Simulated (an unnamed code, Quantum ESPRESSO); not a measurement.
**LiCa (Pm-3m): phonons by linear response**

How does LiCa (Pm-3m) vibrate, and is this structure a minimum?

Method: DFT PBE, scalar-relativistic, plane waves, PseudoDojo norm-conserving pseudopotentials, in Quantum ESPRESSO 7.5.

Most raw output is cut from this account.

The structure was built from a prototype and need not be the compound's stable phase.

### Step 1. The starting structure

It takes space group Pm-3m (No. 221, cubic). The conventional cell has a = 3.912 Å, b = 3.912 Å, c = 3.912 Å, α = 90.00°, β = 90.00°, γ = 90.00°. Nearest to Ca lie 8 Li at 3.39 Å. Nearest to Li lie 8 Ca at 3.39 Å. Farther neighbours are not listed.

### Step 2. A first look

Before anything dear is run, a loose run with smearing shows whether this is a metal and how far the cell is from rest.

Input file probe.in:

```
&CONTROL
  calculation = 'scf'
  prefix      = 'x'
  outdir      = './tmp'
  pseudo_dir  = './pseudo'
  tprnfor     = .true.
  tstress     = .true.
  verbosity   = 'high'
/
&SYSTEM
  ibrav       = 0
  nat         = 2
  ntyp        = 2
  ecutwfc     = 74.0
  occupations = 'smearing'
  smearing    = 'gaussian'
  degauss     = 0.01
/
&ELECTRONS
  conv_thr         = 1.0d-07
  mixing_beta      = 0.7
  electron_maxstep = 100
/
ATOMIC_SPECIES
 Ca     40.0780  Ca.upf
 Li      6.9400  Li.upf
CELL_PARAMETERS angstrom
     3.911602530    0.000000000    0.000000000
     0.000000000    3.911602530    0.000000000
     0.000000000    0.000000000    3.911602530
ATOMIC_POSITIONS crystal
 Ca     0.000000000   0.000000000   0.000000000
 Li     0.500000000   0.500000000   0.500000000
K_POINTS automatic
 6 6 6 0 0 0
```

Command:

```
$ OMP_NUM_THREADS=1 mpirun -n 4 pw.x -nk 4 -in probe.in > probe.out
```

The job ended after 7.3 s (4 MPI ranks of Arm Neoverse N1, shared host).

Read from the output:

```yaml
volume_per_atom: 29.93 Å³
pressure: 0.743 GPa
gap_on_the_k_mesh: 0 eV
```

No gap opens on this mesh, so smearing is kept; the start stands at 0.74 GPa.

### Step 3. Relaxation

The relaxation runs at a cutoff a fifth above that of the response, since stress converges more slowly with the basis than frequencies do. Forces and stress are brought to rest with tight thresholds.

Input file relax.in:

```
&CONTROL
  calculation   = 'vc-relax'
  prefix        = 'x'
  outdir        = './tmp'
  pseudo_dir    = './pseudo'
  tprnfor       = .true.
  tstress       = .true.
  forc_conv_thr = 2.0d-05
  etot_conv_thr = 1.0d-07
  nstep         = 40
/
&SYSTEM
  ibrav       = 0
  nat         = 2
  ntyp        = 2
  ecutwfc     = 89
  occupations = 'smearing'
  smearing    = 'mv'
  degauss     = 0.02
/
&ELECTRONS
  conv_thr         = 1.0d-11
  mixing_beta      = 0.7
  electron_maxstep = 100
/
&IONS
/
&CELL
  press_conv_thr = 0.2
/
ATOMIC_SPECIES
 Ca     40.0780  Ca.upf
 Li      6.9400  Li.upf
CELL_PARAMETERS angstrom
     3.911602530    0.000000000    0.000000000
     0.000000000    3.911602530    0.000000000
     0.000000000    0.000000000    3.911602530
ATOMIC_POSITIONS crystal
 Ca     0.000000000   0.000000000   0.000000000
 Li     0.500000000   0.500000000   0.500000000
K_POINTS automatic
 8 8 8 0 0 0
```

Command:

```
$ OMP_NUM_THREADS=1 mpirun -n 4 pw.x -nk 4 -in relax.in > relax.out
```

Wall time 1.9 min (4 MPI ranks).

The steps of the relaxation:

```csv
step,energy less that of the first step (eV),largest force (eV/Å),pressure (GPa),volume (Å³)
1,0.0000,0.0000,0.87,59.85
2,-0.0014,0.0000,0.78,60.12
3,-0.0027,0.0000,0.69,60.41
4,-0.0044,0.0000,0.55,60.85
5,-0.0063,0.0000,0.36,61.52
6,-0.0077,0.0000,0.07,62.53
7,-0.0077,0.0000,0.00,62.79
8,-0.0077,0.0000,0.00,62.80
9,-0.0078,0.0000,0.00,62.80
```

```csv
"conventional cell, symmetrised",before,after,change
a (Å),3.912,3.975,+1.6 %
b (Å),3.912,3.975,+1.6 %
c (Å),3.912,3.975,+1.6 %
volume (Å³/atom),29.93,31.40,+4.9 %
```

The relaxed structure:

```cif
data_structure
_symmetry_space_group_name_H-M 'P 1'
_symmetry_Int_Tables_number 1
_cell_length_a 3.9748
_cell_length_b 3.9748
_cell_length_c 3.9748
_cell_angle_alpha 90.000
_cell_angle_beta 90.000
_cell_angle_gamma 90.000
_cell_volume 62.80
loop_
_atom_site_label
_atom_site_type_symbol
_atom_site_fract_x
_atom_site_fract_y
_atom_site_fract_z
_atom_site_occupancy
Ca1 Ca 0.00000 0.00000 0.00000 1
Li2 Li 0.50000 0.50000 0.50000 1
```

The last row of the table of steps is pw.x's closing run on a basis chosen anew for the final cell, so its energy can jump.

This step gave:

```yaml
volume_per_atom: 31.40 Å³
pressure: 0 GPa
```

The volume changes by +4.9 % from the cell with which this run began.

### Step 4. Self-consistent run for the response

The response is built on this ground state, so it is converged far tighter than an energy would need. Smearing stays on, as the first look found no gap above 0.3 eV.

Input file scf.in:

```
&CONTROL
  calculation = 'scf'
  prefix      = 'x'
  outdir      = './tmp'
  pseudo_dir  = './pseudo'
  tprnfor     = .true.
  tstress     = .true.
/
&SYSTEM
  ibrav       = 0
  nat         = 2
  ntyp        = 2
  ecutwfc     = 74.0
  occupations = 'smearing'
  smearing    = 'mv'
  degauss     = 0.02
/
&ELECTRONS
  conv_thr         = 1.0d-12
  mixing_beta      = 0.7
  electron_maxstep = 100
/
ATOMIC_SPECIES
 Ca     40.0780  Ca.upf
 Li      6.9400  Li.upf
CELL_PARAMETERS angstrom
     3.974837621    0.000000000    0.000000000
     0.000000000    3.974837621    0.000000000
     0.000000000    0.000000000    3.974837621
ATOMIC_POSITIONS crystal
 Ca     0.000000000   0.000000000   0.000000000
 Li     0.500000000   0.500000000   0.500000000
K_POINTS automatic
 8 8 8 0 0 0
```

Command:

```
$ OMP_NUM_THREADS=1 mpirun -n 4 pw.x -nk 4 -in scf.in > scf.out
```

The job ended after 17 s (4 MPI ranks).

Numbers from this step:

```yaml
pressure: -0.005 GPa
```

The cell stands at -0.005 GPa, close enough for phonons.

### Step 5. Linear response on the mesh

Linear response treats each wavevector in the unit cell, with no supercell; the 2×2×2 mesh fixes the range of the force constants to be had.

Input file ph.in:

```
phonons
&INPUTPH
  prefix       = 'x'
  outdir       = './tmp'
  fildyn       = 'x.dyn'
  tr2_ph       = 1.0d-18
  alpha_mix(1) = 0.4
  nmix_ph      = 8
  ldisp        = .true.
  nq1          = 2
  nq2          = 2
  nq3          = 2
/
```

Command:

```
$ OMP_NUM_THREADS=1 mpirun -n 4 ph.x -nk 4 -in ph.in > ph.out
```

Elapsed: 22 min, on 4 MPI ranks; 87 min of CPU time.

Numbers from this step:

- largest acoustic frequency at the zone centre before the sum rule: -2.27 cm⁻¹
- highest optical zone-centre mode (no LO-TO term): 258.3 cm⁻¹
- lowest optical zone-centre mode: 258.3 cm⁻¹
- lowest mode on the q mesh (acoustic ones at the zone centre apart): 80.61 cm⁻¹

Frequencies (cm⁻¹) at each irreducible wavevector; negative means imaginary. Frequencies by wavevector:

```csv
q (fractions),star,mode 1,mode 2,mode 3,mode 4,mode 5,mode 6
0 0 0,1,-2.27,-2.27,-2.27,258.3,258.3,258.3
0 0 -0.5,3,92.25,92.25,120.7,200.7,245.5,245.5
0 -0.5 -0.5,3,80.61,86.71,86.71,225.5,225.5,258.5
-0.5 -0.5 -0.5,1,151.1,151.1,151.1,205.1,205.1,205.1
```

The acoustic modes at Γ come out as far as 2.3 cm⁻¹ from zero, where they should vanish, a small numerical error.

### Step 6. Force constants in real space

The dynamical matrices of the mesh are Fourier-transformed to force constants in real space.

Input file q2r.in:

```
&INPUT
  fildyn = 'x.dyn'
  zasr   = 'simple'
  flfrc  = 'x.fc'
/
```

Command:

```
$ q2r.x < q2r.in > q2r.out
```

It took 0.5 s on 1 thread.

### Step 7. Dispersion

From the force constants any wavevector is cheap; points of the mesh come back as solved, but for the sum rule and, in polar crystals, the LO-TO term at Γ; the rest is interpolation.

Input file matdyn.in:

```
&INPUT
  asr              = 'simple'
  flfrc            = 'x.fc'
  flfrq            = 'x.freq'
  flvec            = 'x.modes'
  q_in_band_form   = .true.
  q_in_cryst_coord = .true.
/
8
  0.0000000   0.0000000   0.0000000  12  ! GAMMA
  0.0000000   0.5000000   0.0000000  12  ! X
  0.5000000   0.5000000   0.0000000  12  ! M
  0.0000000   0.0000000   0.0000000  12  ! GAMMA
  0.5000000   0.5000000   0.5000000  12  ! R
  0.0000000   0.5000000   0.0000000   1  ! X
  0.5000000   0.5000000   0.5000000  12  ! R
  0.5000000   0.5000000   0.0000000   1  ! M
```

Command:

```
$ matdyn.x -in matdyn.in > matdyn.out
```

Run time: 0.49 s. Hardware: 1 thread.

Numbers from this step:

```
lowest frequency on the path      : 0 cm⁻¹
mean frequency                    : 164.1 cm⁻¹
Debye temperature (second moment) : 333 K
logarithmic mean frequency        : 146 cm⁻¹
```

Matdyn.x, sum rule simple. The phonon branches at the labelled points (cm⁻¹):

```csv
point,branch 1,branch 2,branch 3,branch 4,branch 5,branch 6
Γ,0,0,0,258,258,258
halfway,64,64,75,235,252,252
X,92,92,121,201,246,246
halfway,87,89,109,214,234,252
M,81,87,87,226,226,259
halfway,56,76,112,223,243,252
Γ,0,0,0,258,258,258
halfway,90,90,113,227,237,237
R,151,151,151,205,205,205
halfway,93,118,118,215,229,239
X,92,92,121,201,246,246
jump to R,151,151,151,205,205,205
halfway,119,119,121,218,218,233
M,81,87,87,226,226,259
```

Lowest modes at the softest wavevector of the mesh; phase exp(i q.(R + tau)). The modes at q = (0.000, 0.500, 0.500) (shares of kinetic energy by element, %):

| mode | frequency (cm⁻¹) | Ca % | Li % |
| --- | --- | --- | --- |
| 1 | 80.6 | 100 | 0 |
| 2 | 86.7 | 75 | 25 |
| 3 | 86.7 | 75 | 25 |
| 4 | 225.5 | 25 | 75 |
| 5 | 225.5 | 25 | 75 |
| 6 | 258.5 | 0 | 100 |

Displacements in mode 1 (80.6 cm⁻¹), the largest set to 1, in the home cell:
```
Ca1 1.00 0.00 0.00
Li2 0.00 0.00 0.00
```

Displacements in mode 4 (225.5 cm⁻¹), the largest set to 1, in the home cell:
```
Ca1  0.00  0.00  0.24
Li2  0.00 -1.00  0.00
```

Force constants by pair (phonopy on the run's constants); pairs near half the supercell's span include their periodic images. Pair force constants, by row:

```
atom  neighbour  distance (Å)  third of the trace (eV/Å²)  along the pair's line (eV/Å²)
 Ca1     itself             0                       1.973                              –
 Ca1         Li         3.442                     -0.1815                        -0.4675
 Ca1         Ca         3.975                     -0.3081                        -0.7432
 Ca1         Ca         5.621                      0.1453                         0.2142
 Ca1         Ca         6.885                     -0.0322                        -0.0322
 Li2     itself             0                       1.298                              –
 Li2         Ca         3.442                     -0.1815                        -0.4675
 Li2         Li         3.975                      0.0617                         0.2599
 Li2         Li         5.621                     -0.0119                        -0.0259
 Li2         Li         6.885                      0.0042                         0.0042
```

Harmonic mean-square displacement, third of the trace. Mean-square displacements:

```csv
T (K),Ca1 U_eq (Å²),Li2 U_eq (Å²)
0,0.00455,0.01215
100,0.00925,0.01632
300,0.02518,0.0358
600,0.04986,0.06876
```

Mode patterns, pair constants, displacements and means over the zone were worked out by phonopy from the force constants of q2r.x.

All branches are real along the path.

### Step 8. Sums over the zone

Sums over the zone need many more wavevectors than were solved, so the interpolation is sampled on a dense mesh.

Input file matdyn.in:

```
&INPUT
  asr    = 'simple'
  flfrc  = 'x.fc'
  dos    = .true.
  fldos  = 'x.dos'
  nk1    = 11
  nk2    = 11
  nk3    = 11
  deltaE = 0.3
/
```

Command:

```
$ matdyn.x -in matdyn.in > matdyn.out
```

The job ended after 4.9 s (1 thread).

This step gave:

- share of modes beyond 3i cm⁻¹ on the dense interpolated mesh: 0
- zero-point energy per atom: 30.54 meV
- heat capacity at 300 K: 23.49 J/(mol atoms K)
- vibrational entropy at 300 K: 34.55 J/(mol atoms K)

The phonon density of states has structure finer than the step of the table below, so its rows give means over 5 cm⁻¹, whole bins alone (the curve runs from 0 to 258 cm⁻¹). Peaks (cm⁻¹: height): total 84.0: 0.0779, 115.5: 0.145, 217.5: 0.105, 247.5: 0.103; Ca 84.0: 0.0720, 115.5: 0.138; Li 217.5: 0.0937, 247.5: 0.0975.

Tetrahedra. Table of phonon density of states by wavenumber; means over each step; values in 1/cm⁻¹/cell:

```
wavenumber (cm⁻¹)    total       Ca       Li
                5   3.0e-5   2.9e-5   4.5e-6
               10   1.2e-4   1.1e-4   1.8e-5
               15   2.7e-4   2.4e-4   4.1e-5
               20   8.6e-4   7.4e-4   1.2e-4
               25  0.00160  0.00137   2.3e-4
               30  0.00238  0.00204   3.3e-4
               35  0.00339  0.00291   4.7e-4
               40  0.00519  0.00446   7.2e-4
               45  0.00611  0.00527   8.3e-4
               50  0.00734  0.00636   9.8e-4
               55  0.00979  0.00852  0.00127
               60   0.0126   0.0110  0.00161
               65   0.0156   0.0136  0.00192
               70   0.0195   0.0172  0.00230
               75   0.0273   0.0242  0.00305
               80   0.0426   0.0386  0.00401
               85   0.0712   0.0654  0.00578
               90   0.0550   0.0505  0.00448
               95   0.0410   0.0375  0.00352
              100   0.0353   0.0320  0.00328
              105   0.0361   0.0329  0.00325
              110   0.0490   0.0453  0.00366
              115   0.0909   0.0858  0.00512
              120   0.0256   0.0235  0.00202
              125   0.0151   0.0138  0.00122
              130   0.0108  0.01000   7.8e-4
              135  0.00784  0.00734   5.0e-4
              140  0.00558  0.00534   2.5e-4
              145  0.00284  0.00276   8.0e-5
              150   2.9e-4   2.8e-4   5.5e-6
              155        0        0        0
              160        0        0        0
              165        0        0        0
              170        0        0        0
              175        0        0        0
              180        0        0        0
              185        0        0        0
              190        0        0        0
              195        0        0        0
              200   4.5e-5   1.5e-6   4.5e-5
              205  0.00594   2.6e-4  0.00568
              210   0.0222  0.00163   0.0206
              215   0.0679  0.00696   0.0609
              220   0.0829  0.00920   0.0737
              225   0.0501  0.00578   0.0443
              230   0.0497  0.00563   0.0441
              235   0.0505  0.00493   0.0456
              240   0.0557  0.00446   0.0513
              245   0.0798  0.00492   0.0749
              250   0.0950  0.00518   0.0898
              255   0.0389  0.00274   0.0362
```

Harmonic thermodynamic functions per atom, summed over the density of states scaled to three modes an atom; melting is ignored. Thermodynamic functions:

```
T (K)  F_vib (meV/atom)  S (J/mol-atom/K)  C_V (J/mol-atom/K)
    0             30.54                 0                   0
   50             29.95             3.841               7.692
  100             25.86             11.97               15.91
  200               6.1             25.32               21.88
  300            -25.19             34.55               23.49
  400            -64.71             41.41               24.11
  500            -110.5             46.82                24.4
  600            -161.4             51.29               24.57
  700            -216.6             55.08               24.66
  800            -275.4             58.38               24.73
  900            -337.5              61.3               24.77
 1000            -402.4             63.91               24.81
```

At 300 K the heat capacity has reached 94 % of the Dulong-Petit value.

### Step 9. Zone-centre analysis

A rigid shift of the crystal must cost nothing, but grids and finite bases break this; the acoustic sum rule is imposed before the matrix is diagonalised again.

Input file dynmat.in:

```
&INPUT
  fildyn = 'x.dyn1'
  asr    = 'simple'
  fileig = 'dynmat.eig'
/
```

Command:

```
$ dynmat.x -in dynmat.in > dynmat.out
```

Wall time 0.49 s (1 thread).

Numbers from this step:

- highest optical zone-centre mode (no LO-TO term): 258.4 cm⁻¹
- lowest optical zone-centre mode: 258.4 cm⁻¹

[end of part 1 of 2]

[Host names and launcher messages were left out of these logs when they were recorded.]

[Logs are printed without paths, hosts, clocks, repeated set-up lines and the standing remarks that a program may print on its own settings, such as how far it seeks lower states.]

[Hosts, paths, dates, database ids (printed as entryN), source tags and the programs' standing remarks are cut or masked in the printed files.]
